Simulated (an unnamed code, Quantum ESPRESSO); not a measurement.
# Screening and band shifts of 1T-CaCl2, 1 layer, part 4 of 6

How does 1T-CaCl2, 1 layer respond to a gate-like field without added charge?

Quantum ESPRESSO 7.5; plane-wave DFT, PBE, SG15 norm-conserving pseudopotentials; geometry and cross-check by the unnamed code with PAW datasets.

So far. Step 6 (Self-consistent run: field 0.1 V/Å): The dipole goes from 0.0000 to 0.0291 e Å, 0.2913 e Å per V/Å. Step 7 (Potential by pp.x): The slope in the vacuum is 0.100 eV/Å for an applied 0.10 V/Å, as it should be.

### 8. SCF with pw.x: field 0.2 V/Å

File f2.in:

```
&control
  prefix = 'f2'
  outdir = './out'
  pseudo_dir = './pseudo'
  calculation = 'scf'
  tprnfor = .true.
  tefield = .true.
  dipfield = .true.
/
&system
  ibrav = 0
  nat = 3
  ntyp = 2
  ecutwfc = 60
  ecutrho = 240
  occupations = 'smearing'
  smearing = 'fd'
  degauss = 0.004
  edir = 3
  emaxpos = 0.97
  eopreg = 0.04
  eamp = 0.00388938
/
&electrons
  conv_thr = 1e-09
  mixing_beta = 0.4
  electron_maxstep = 120
  mixing_mode = 'plain'
  startingpot = 'file'
/
ATOMIC_SPECIES
  Cl  35.4500  Cl_ONCV_PBE-1.2.upf
  Ca  40.0780  Ca_ONCV_PBE-1.2.upf
CELL_PARAMETERS angstrom
  4.12747139601433 0.00000000000000 -0.00000000000000
  -2.06373569800717 3.57449508234204 0.00000000000000
  -0.00000000000000 0.00000000000000 20.24731416150000
ATOMIC_POSITIONS crystal
  Cl  0.666666666667 0.333333333333 0.430760730442
  Ca  0.000000000000 0.000000000000 0.500000025663
  Cl  0.333333333333 0.666666666667 0.569239243894
K_POINTS automatic
  12 12 1 0 0 0
```

Command:

```
$ cp -r out/f0.save out/f2.save
$ OMP_NUM_THREADS=1 mpirun -n 4 pw.x -nk 4 -in f2.in > f2.out
```

What it wrote:

```text
[banner, memory and clock lines left out]
Program PWSCF v.7.5 starts
[...]
number of electrons       =        24.00
     number of Kohn-Sham states=           16
     kinetic-energy cutoff     =      60.0000  Ry
     charge density cutoff     =     240.0000  Ry
[...]
number of k points=    74  Fermi-Dirac smearing, width (Ry)=  0.0040
[...]
Dense  grid:   126663 G-vectors     FFT dimensions: (  40,  40, 192)
     The initial density is read from file :
[...]
Starting wfcs are random
[...]
estimated scf accuracy    <       0.00322834 Ry
[...]
estimated scf accuracy    <       0.00044221 Ry
[...]
estimated scf accuracy    <       0.00001169 Ry
[...]
estimated scf accuracy    <       0.00000231 Ry
[...]
estimated scf accuracy    <       0.00000007 Ry
[...]
estimated scf accuracy    <          5.5E-09 Ry
[...]
estimated scf accuracy    <          6.0E-09 Ry
[...]
Computed dipole along edir(3) :
        Dipole                0.1100 Ry au,          0.2797 Debye
        Dipole field          0.0007 Ry au,
        E field amplitude [Ha a.u.]:  3.8894E-03
        Potential amp.        0.2353 Ry
        Total length         36.7314 bohr
[...]
the Fermi energy is    -2.7122 ev
!    total energy              =    -134.65752768 Ry
     estimated scf accuracy    <          8.1E-11 Ry
     smearing contrib. (-TS)   =       0.00000000 Ry
     internal energy E=F+TS    =    -134.65752768 Ry
[...]
one-electron contribution =    -600.34388141 Ry
     hartree contribution      =     300.41305595 Ry
     xc contribution           =     -21.97942167 Ry
     ewald contribution        =     187.25349989 Ry
     electric field correction =      -0.00078044 Ry
     convergence has been achieved in   8 iterations
[...]
Total force =     0.006152     Total SCF correction =     0.000029
[...]
```

Read from the output:

| Property | Result |
| --- | --- |
| free energy | -1832.1090 eV |
| Fermi energy | -2.712 eV |
| dipole along the normal | 0.05823 e·Å |
| valence top, on the run's zero | -5.433 eV |
| conduction bottom, on the run's zero | 0.3851 eV |
| gap by band count | 5.818 eV |

The dipole goes from 0.0000 to 0.0582 e Å, 0.2912 e Å per V/Å.

### 9. Electrostatic potential

File f2.pot.in:

```
&inputpp
  prefix = 'f2'
  outdir = './out'
  filplot = 'f2.pot.dat'
  plot_num = 11
/
```

Command:

```
$ OMP_NUM_THREADS=1 mpirun -n 4 pp.x -in f2.pot.in > f2.pot.out
```

Numbers from this step:

* slope of the potential above: 0.2000 eV/Å
* upper vacuum line continued to the top atoms, over the valence top: 8.092 eV
* slope of the potential below: 0.2000 eV/Å
* lower vacuum line continued to the bottom atoms, over the valence top: 8.245 eV

The slope in the vacuum is 0.200 eV/Å for an applied 0.20 V/Å, as it should be.

### 10. Band structure: field 0.2 V/Å

File f2.bands.in:

```
&control
  prefix = 'f2.bands'
  outdir = './out'
  pseudo_dir = './pseudo'
  calculation = 'bands'
  tefield = .true.
  dipfield = .true.
/
&system
  ibrav = 0
  nat = 3
  ntyp = 2
  ecutwfc = 60
  ecutrho = 240
  occupations = 'smearing'
  smearing = 'fd'
  degauss = 0.004
  edir = 3
  emaxpos = 0.97
  eopreg = 0.04
  eamp = 0.00388938
  nbnd = 18
/
&electrons
  conv_thr = 1e-07
  mixing_beta = 0.4
  electron_maxstep = 120
  mixing_mode = 'local-TF'
/
ATOMIC_SPECIES
  Cl  35.4500  Cl_ONCV_PBE-1.2.upf
  Ca  40.0780  Ca_ONCV_PBE-1.2.upf
CELL_PARAMETERS angstrom
  4.12747139601433 0.00000000000000 -0.00000000000000
  -2.06373569800717 3.57449508234204 0.00000000000000
  -0.00000000000000 0.00000000000000 20.24731416150000
ATOMIC_POSITIONS crystal
  Cl  0.666666666667 0.333333333333 0.430760730442
  Ca  0.000000000000 0.000000000000 0.500000025663
  Cl  0.333333333333 0.666666666667 0.569239243894
K_POINTS crystal_b
4
  0.0000000000 0.0000000000 0.0000000000 14
  0.5000000000 0.0000000000 0.0000000000 14
  0.3333333333 0.3333333333 0.0000000000 14
  0.0000000000 0.0000000000 0.0000000000 1
```

Command:

```
$ cp -r out/f2.save out/f2.bands.save
$ cp out/f2.xml out/f2.bands.xml
$ OMP_NUM_THREADS=1 mpirun -n 4 pw.x -nk 4 -in f2.bands.in > f2.bands.out
```

What it wrote:

```text
[banner, memory and clock lines left out]
Program PWSCF v.7.5 starts
[citation notice left out]

[...]
bravais-lattice index     =            0
     lattice parameter (alat)  =       7.7998  a.u.
     unit-cell volume          =    2015.8713 (a.u.)^3
     number of atoms/cell      =            3
     number of atomic types    =            2
     number of electrons       =        24.00
     number of Kohn-Sham states=           18
     kinetic-energy cutoff     =      60.0000  Ry
     charge density cutoff     =     240.0000  Ry
     Exchange-correlation= PBE
                           (   1   4   3   4   0   0   0)

[...]
PseudoPot. # 1 for Cl read from file:
     ./pseudo/Cl_ONCV_PBE-1.2.upf
     Pseudo is Norm-conserving, Zval =  7.0
     Generated using ONCVPSP code by D. R. Hamann
     Using radial grid of  602 points,  4 beta functions with:
                l(1) =   0
                l(2) =   0
                l(3) =   1
                l(4) =   1

     PseudoPot. # 2 for Ca read from file:
     ./pseudo/Ca_ONCV_PBE-1.2.upf
     Pseudo is Norm-conserving, Zval = 10.0
     Generated using ONCVPSP code by D. R. Hamann
     Using radial grid of  602 points,  6 beta functions with:
                l(1) =   0
                l(2) =   0
                l(3) =   1
                l(4) =   1
                l(5) =   2
                l(6) =   2

     atomic species   valence    mass     pseudopotential
     Cl                7.00    35.45000     Cl( 1.00)
     Ca               10.00    40.07800     Ca( 1.00)

     No symmetry found

[...]
number of k points=    43  Fermi-Dirac smearing, width (Ry)=  0.0040
[...]
Dense  grid:   126663 G-vectors     FFT dimensions: (  40,  40, 192)

     The potential is recalculated from file :
     ./out/f2.bands.save/charge-density

     Adding external electric field

     Computed dipole along edir(3) :
        Dipole                0.1100 Ry au,          0.2797 Debye
        Dipole field          0.0007 Ry au,

        E field amplitude [Ha a.u.]:  3.8894E-03
        Potential amp.        0.2353 Ry
        Total length         36.7314 bohr

     Starting wfcs are random

     Band Structure Calculation
     Davidson diagonalization with overlap
     c_bands:  1 eigenvalues not converged

     ethr =  4.17E-10,  avg # of iterations = 68.9

     End of band structure calculation

          k = 0.0000 0.0000 0.0000 ( 15935 PWs)   bands (ev):

   -43.5706 -24.6356 -24.5406 -24.5406 -18.0929 -17.6351  -6.9390  -6.3568
    -6.3568  -5.5638  -5.5638  -5.5453   0.6184   1.0151   1.0151   1.5641
     1.8564   2.1570

          k = 0.0357 0.0206 0.0000 ( 15891 PWs)   bands (ev):

   -43.5705 -24.6351 -24.5422 -24.5408 -18.0888 -17.6360  -6.9345  -6.3701
    -6.3554  -5.5839  -5.5694  -5.5360   0.6475   1.0044   1.0283   1.5669
     1.8511   2.1393

[...]
```

This step gave:

```
valence top, on the run's zero : -5.431 eV
gap by band count              : 5.816 eV
```

Band numbers count within the set of bands kept for display. Electronic bands along the path, in eV, zero at the highest filled level of the SCF mesh; v1 is the highest filled band, c1 the lowest empty one:

| point | v4 | v3 | v2 | v1 | c1 | c2 | c3 | c4 |
| --- | --- | --- | --- | --- | --- | --- | --- | --- |
| Γ | -0.92 | -0.13 | -0.13 | -0.11 | 6.05 | 6.45 | 6.45 | 7.00 |
| halfway | -0.86 | -0.66 | -0.35 | -0.02 | 6.07 | 6.98 | 6.99 | 7.16 |
| M | -0.76 | -0.60 | -0.47 | -0.35 | 5.82 | 7.20 | 7.50 | 8.09 |
| halfway | -0.96 | -0.66 | -0.46 | -0.35 | 6.15 | 7.05 | 7.23 | 7.99 |
| K | -1.28 | -0.63 | -0.49 | -0.38 | 6.66 | 6.89 | 6.90 | 8.03 |
| halfway | -0.91 | -0.70 | -0.43 | -0.03 | 6.32 | 6.56 | 7.25 | 7.38 |
| Γ | -0.92 | -0.13 | -0.13 | -0.11 | 6.05 | 6.45 | 6.45 | 7.00 |

Upper empty bands that drop with the field can be states of the vacuum, held by the sawtooth; they depend on the cell's width.

Along this path the valence top lies between K and Γ and the conduction bottom at M.

### 11. Self-consistent run: field -0.2 V/Å

f3.in is the input of step 8 with these lines changed:

```diff
@@ -1,3 +1,3 @@
 &control
-  prefix = 'f2'
+  prefix = 'f3'
   outdir = './out'
@@ -21,3 +21,3 @@
   eopreg = 0.04
-  eamp = 0.00388938
+  eamp = -0.00388938
 /
```

Command:

```
$ cp -r out/f0.save out/f3.save
$ OMP_NUM_THREADS=1 mpirun -n 4 pw.x -nk 4 -in f3.in > f3.out
```

What it wrote:

```text
[banner, memory and clock lines left out]
Program PWSCF v.7.5 starts
[...]
number of electrons       =        24.00
     number of Kohn-Sham states=           16
     kinetic-energy cutoff     =      60.0000  Ry
     charge density cutoff     =     240.0000  Ry
[...]
number of k points=    74  Fermi-Dirac smearing, width (Ry)=  0.0040
[...]
Dense  grid:   126663 G-vectors     FFT dimensions: (  40,  40, 192)
     The initial density is read from file :
[...]
Starting wfcs are random
[...]
estimated scf accuracy    <       0.00322748 Ry
[...]
estimated scf accuracy    <       0.00044125 Ry
[...]
estimated scf accuracy    <       0.00001169 Ry
[...]
estimated scf accuracy    <       0.00000224 Ry
[...]
estimated scf accuracy    <       0.00000006 Ry
[...]
estimated scf accuracy    <          4.6E-09 Ry
[...]
estimated scf accuracy    <          6.1E-09 Ry
[...]
Computed dipole along edir(3) :
        Dipole               -0.1100 Ry au,         -0.2797 Debye
        Dipole field         -0.0007 Ry au,
        E field amplitude [Ha a.u.]: -3.8894E-03
        Potential amp.       -0.2353 Ry
        Total length         36.7314 bohr
[...]
the Fermi energy is    -2.7802 ev
!    total energy              =    -134.65752767 Ry
     estimated scf accuracy    <          1.5E-10 Ry
     smearing contrib. (-TS)   =       0.00000000 Ry
     internal energy E=F+TS    =    -134.65752767 Ry
[...]
one-electron contribution =    -600.34387974 Ry
     hartree contribution      =     300.41305440 Ry
     xc contribution           =     -21.97942167 Ry
     ewald contribution        =     187.25349989 Ry
     electric field correction =      -0.00078054 Ry
     convergence has been achieved in   8 iterations
[...]
Total force =     0.006153     Total SCF correction =     0.000049
[...]
```

Numbers from this step:

| Property | Result |
| --- | --- |
| Fermi energy | -2.780 eV |
| dipole along the normal | -0.05823 e·Å |
| valence top, on the run's zero | -5.500 eV |
| conduction bottom, on the run's zero | 0.3184 eV |
| gap by band count | 5.818 eV |

The dipole goes from 0.0000 to -0.0582 e Å, 0.2912 e Å per V/Å.

### 12. Potential by pp.x

File f3.pot.in:

```
&inputpp
  prefix = 'f3'
  outdir = './out'
  filplot = 'f3.pot.dat'
  plot_num = 11
/
```

Command:

```
$ OMP_NUM_THREADS=1 mpirun -n 4 pp.x -in f3.pot.in > f3.pot.out
```

Read from the output:

* slope of the potential above: -0.2000 eV/Å
* upper vacuum line continued to the top atoms, over the valence top: 8.245 eV
* slope of the potential below: -0.2000 eV/Å
* lower vacuum line continued to the bottom atoms, over the valence top: 8.091 eV

The slope in the vacuum is -0.200 eV/Å for an applied -0.20 V/Å, as it should be.

Each curve counts from the valence top of its own run.

The potential energy (potential at 0 V/Å) oscillates, so the rows of the table below give means over windows of 1 Å about each position, cut where the curve ends. Its maxima inside the range that stand out by 2 % of the span (Å: eV): 9.4: -0.232, 10.9: -0.232. Its minima: 8.8: -8.84, 10.1: -2.91, 11.5: -8.84.

The runs together. The potential energy by z; means over each step:

| z (Å) | potential at 0 V/Å (eV) | potential at 0.1 V/Å (eV) | potential at 0.2 V/Å (eV) | potential at -0.2 V/Å (eV) |
| --- | --- | --- | --- | --- |
| 0 | 8.17 | 7.45 | 6.72 | 9.61 |
| 1 | 8.17 | 7.44 | 6.70 | 9.64 |
| 2 | 8.17 | 7.54 | 6.90 | 9.44 |
| 3 | 8.17 | 7.64 | 7.10 | 9.24 |
| 4 | 8.17 | 7.74 | 7.30 | 9.04 |
| 5 | 8.17 | 7.84 | 7.50 | 8.84 |
| 6 | 8.17 | 7.93 | 7.69 | 8.63 |
| 7 | 8.01 | 7.87 | 7.73 | 8.28 |
| 8 | 3.94 | 3.87 | 3.80 | 4.07 |
| 9 | -4.37 | -4.40 | -4.44 | -4.31 |
| 10 | -1.92 | -1.93 | -1.94 | -1.92 |
| 11 | -2.78 | -2.76 | -2.73 | -2.84 |
| 12 | 0.352 | 0.407 | 0.459 | 0.237 |
| 13 | 7.80 | 7.92 | 8.03 | 7.57 |
| 14 | 8.16 | 8.37 | 8.57 | 7.74 |
| 15 | 8.17 | 8.48 | 8.79 | 7.55 |
| 16 | 8.17 | 8.58 | 8.99 | 7.35 |
| 17 | 8.17 | 8.68 | 9.19 | 7.15 |
| 18 | 8.17 | 8.78 | 9.39 | 6.95 |
| 19 | 8.17 | 8.88 | 9.59 | 6.75 |
| 20 | 8.17 | 8.55 | 8.94 | 7.40 |

### 13. Bands along a path: field -0.2 V/Å

f3.bands.in is the input of step 10 with these lines changed:

```diff
@@ -1,3 +1,3 @@
 &control
-  prefix = 'f2.bands'
+  prefix = 'f3.bands'
   outdir = './out'
@@ -20,3 +20,3 @@
   eopreg = 0.04
-  eamp = 0.00388938
+  eamp = -0.00388938
   nbnd = 18
```

Command:

```
$ cp -r out/f3.save out/f3.bands.save
$ cp out/f3.xml out/f3.bands.xml
$ OMP_NUM_THREADS=1 mpirun -n 4 pw.x -nk 4 -in f3.bands.in > f3.bands.out
```

What it wrote:

```text
[banner, memory and clock lines left out]
Program PWSCF v.7.5 starts
[citation notice left out]

[...]
bravais-lattice index     =            0
     lattice parameter (alat)  =       7.7998  a.u.
     unit-cell volume          =    2015.8713 (a.u.)^3
     number of atoms/cell      =            3
     number of atomic types    =            2
     number of electrons       =        24.00
     number of Kohn-Sham states=           18
     kinetic-energy cutoff     =      60.0000  Ry
     charge density cutoff     =     240.0000  Ry
     Exchange-correlation= PBE
                           (   1   4   3   4   0   0   0)

[...]
PseudoPot. # 1 for Cl read from file:
     ./pseudo/Cl_ONCV_PBE-1.2.upf
     Pseudo is Norm-conserving, Zval =  7.0
     Generated using ONCVPSP code by D. R. Hamann
     Using radial grid of  602 points,  4 beta functions with:
                l(1) =   0
                l(2) =   0
                l(3) =   1
                l(4) =   1

     PseudoPot. # 2 for Ca read from file:
     ./pseudo/Ca_ONCV_PBE-1.2.upf
     Pseudo is Norm-conserving, Zval = 10.0
     Generated using ONCVPSP code by D. R. Hamann
     Using radial grid of  602 points,  6 beta functions with:
                l(1) =   0
                l(2) =   0
                l(3) =   1
                l(4) =   1
                l(5) =   2
                l(6) =   2

     atomic species   valence    mass     pseudopotential
     Cl                7.00    35.45000     Cl( 1.00)
     Ca               10.00    40.07800     Ca( 1.00)

     No symmetry found

[...]
number of k points=    43  Fermi-Dirac smearing, width (Ry)=  0.0040
[...]
Dense  grid:   126663 G-vectors     FFT dimensions: (  40,  40, 192)

     The potential is recalculated from file :
     ./out/f3.bands.save/charge-density

     Adding external electric field

     Computed dipole along edir(3) :
        Dipole               -0.1100 Ry au,         -0.2797 Debye
        Dipole field         -0.0007 Ry au,

        E field amplitude [Ha a.u.]: -3.8894E-03
        Potential amp.       -0.2353 Ry
        Total length         36.7314 bohr

     Starting wfcs are random

     Band Structure Calculation
     Davidson diagonalization with overlap

     ethr =  4.17E-10,  avg # of iterations = 70.4

     End of band structure calculation

          k = 0.0000 0.0000 0.0000 ( 15935 PWs)   bands (ev):

   -43.6373 -24.7023 -24.6073 -24.6073 -18.1596 -17.7018  -7.0057  -6.4235
    -6.4235  -5.6305  -5.6305  -5.6120   0.5518   0.9484   0.9484   1.5030
     1.7984   2.1542

          k = 0.0357 0.0206 0.0000 ( 15891 PWs)   bands (ev):

   -43.6373 -24.7018 -24.6089 -24.6075 -18.1555 -17.7028  -7.0012  -6.4368
    -6.4221  -5.6506  -5.6361  -5.6027   0.5810   0.9377   0.9616   1.5054
     1.7910   2.1323

[...]
```

Numbers from this step:

* valence top, on the run's zero: -5.498 eV
* gap by band count: 5.816 eV

Band numbers count within the set of bands kept for display. The electronic bands at the labelled points (eV, zero at the highest filled level of the SCF mesh; v1 is the highest filled band, c1 the lowest empty one):

| point | v4 | v3 | v2 | v1 | c1 | c2 | c3 |
| --- | --- | --- | --- | --- | --- | --- | --- |
| Γ | -0.92 | -0.13 | -0.13 | -0.11 | 6.05 | 6.45 | 6.45 |
| halfway | -0.86 | -0.66 | -0.35 | -0.02 | 6.07 | 6.98 | 6.99 |
| M | -0.76 | -0.60 | -0.47 | -0.35 | 5.82 | 7.20 | 7.50 |
| halfway | -0.96 | -0.66 | -0.46 | -0.35 | 6.15 | 7.05 | 7.23 |
| K | -1.28 | -0.63 | -0.49 | -0.38 | 6.66 | 6.89 | 6.90 |
| halfway | -0.91 | -0.70 | -0.43 | -0.03 | 6.32 | 6.56 | 7.25 |
| Γ | -0.92 | -0.13 | -0.13 | -0.11 | 6.05 | 6.45 | 6.45 |

The electronic bands as a text plot (rows in eV):

```
    7.3 |            +++++++++++++++++      ++++++++++++
    6.9 |       +++++++           ++++++++++            +++
    6.5 |++++++++                     +++++++++++++++++++++++++++
    6.1 |++++++++++++++          +++++              +++++++++++++
    5.8 |              ++++++++++
    5.4 |
    5.0 |
    4.6 |
    4.2 |
    3.8 |
    3.4 |
    3.0 |
    2.6 |
    2.3 |
    1.9 |
    1.5 |
    1.1 |
    0.7 |
    0.3 |
   -0.1 |******************                   *******************
   -0.5 |    ************************************************
   -0.9 |****************************          ******************
   -1.3 |     *********************************************
   -1.6 |*****      ********************* **********       ******
         Γ                   M           K                      Γ
```

Upper empty bands that drop with the field can be states of the vacuum, held by the sawtooth; they depend on the cell's width.

Along this path the valence top lies between K and Γ and the conduction bottom at M.

(Part 4 of 6 ends here.)

[Logs are printed without paths, hosts, clocks, repeated set-up lines and the standing remarks that a program may print on its own settings, such as how far it seeks lower states.]

[Hosts, paths, dates, database ids (printed as entryN), source tags and the programs' standing remarks are cut or masked in the printed files.]

[Maps of the electrostatic potential energy from the unnamed code leave out the sawtooth potential of an applied field or a dipole correction, so their vacuum need not be flat; planar profiles and work functions include it.]
